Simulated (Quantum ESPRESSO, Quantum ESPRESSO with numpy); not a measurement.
## AlN (4H polytype, cell built by hand): Seebeck coefficient, 300 K against p-type doping, fitted and tested on a withheld row

System: AlN (4H polytype, cell built by hand), 4 Al and 4 N in the cell, space group P6_3mc. Cell as run: a = 3.105, b = 3.105, c = 10.056 Å, angles 90.0, 90.0, 120.0°, 8 atoms. From the study “Carriers in AlN (4H polytype, cell built by hand)”.

Method: DFT PBEsol, scalar-relativistic, plane waves, GBRV ultrasoft pseudopotentials (Quantum ESPRESSO 7.5). Settings shared by all rows: cutoff 45 Ry. Semilocal functionals usually give gaps that are too small, and light masses that are too light along with them. The cell was built by hand with ideal stacking and relaxed free-standing, without a substrate.

Mean of the diagonal.

Results; the value marked ? is withheld:

```csv
p-type doping (cm⁻³),"Seebeck coefficient, 300 K (μV/K)"
1.000e17,831.3
1.000e18,?
3.000e18,538.8
1.000e19,436.4
3.000e19,345.6
1.000e20,254.2
3.000e20,186.8
1.000e21,125.7
```

Q: Fit the rows given and predict the Seebeck coefficient, 300 K at p-type doping = 1.000e18 cm⁻³.

**Law.** For a non-degenerate semiconductor the Seebeck coefficient moves by (k/e) ln 10 = 198 μV/K for each decade of carriers, a straight line in log10 n. Only rows with |S| over 200 μV/K (a picked bound, near the onset of degeneracy) and past any maximum of |S| are used. In symbols, S = c0 + c1 log10 n, with Seebeck coefficient, 300 K in μV/K.

**Fit.** Least squares on 5 rows: the means are 18.7908 for log10 n and 481.26 for the value; the sums about the means are Sxx = 5.28223 and Sxy = -1021.94. So c1 = Sxy/Sxx = -193.468 and c0 = 481.26 − c1 × 18.7908 = 4116.68.

```csv
p-type doping (cm⁻³),log10 n,computed,fit,computed − fit
1.000e17,17,831.3,827.72,3.58
3.000e18,18.477,538.8,541.97,-3.17
1.000e19,19,436.4,440.79,-4.39
3.000e19,19.477,345.6,348.50,-2.90
1.000e20,20,254.2,247.32,6.88
```

The slope is -193 μV/K a decade, 98 % of the non-degenerate 198.

**Prediction.** At p-type doping = 1.000e18 cm⁻³, log10 n = 18, so the law predicts 634.26 μV/K. The computed value is 633.0 μV/K, 1.26 below the prediction (0.2 % of it). The row lies between fitted rows, so this is an interpolation. The miss is smaller than the rms residual of the fit, 4.42.

Measured cost of this study's runs, whether or not they are used above (Quantum ESPRESSO's pw.x, PBEsol, AlN, 8 atoms, cutoff 45 Ry), all on 4 MPI ranks of Arm Neoverse V2, shared host:

| run | k-mesh | dense mesh | runs | wall time |
| --- | --- | --- | --- | --- |
| SCF | 6×6×2 | – | 1 | 5.2 s |
| cell relaxation | 9×9×2 | – | 1 | 46 s |
| SCF | 9×9×2 | – | 1 | 9.6 s |
| states at fixed density | 18×18×6 | 18×18×6 | 1 | 30 s |
| bands at fixed density | – | – | 2 | 16 to 31 s each |

Each time is that of one step. Some steps read the files of earlier runs, which need not all be listed here.

[Launcher and loader lines and one remark on files are left out of these logs.]

[Logs are printed without paths, hosts, clocks, repeated set-up lines and the standing remarks that a program may print on its own settings, such as how far it seeks lower states.]

[Hosts, paths, dates, database ids (printed as entryN), source tags and the programs' standing remarks are cut or masked in the printed files.]
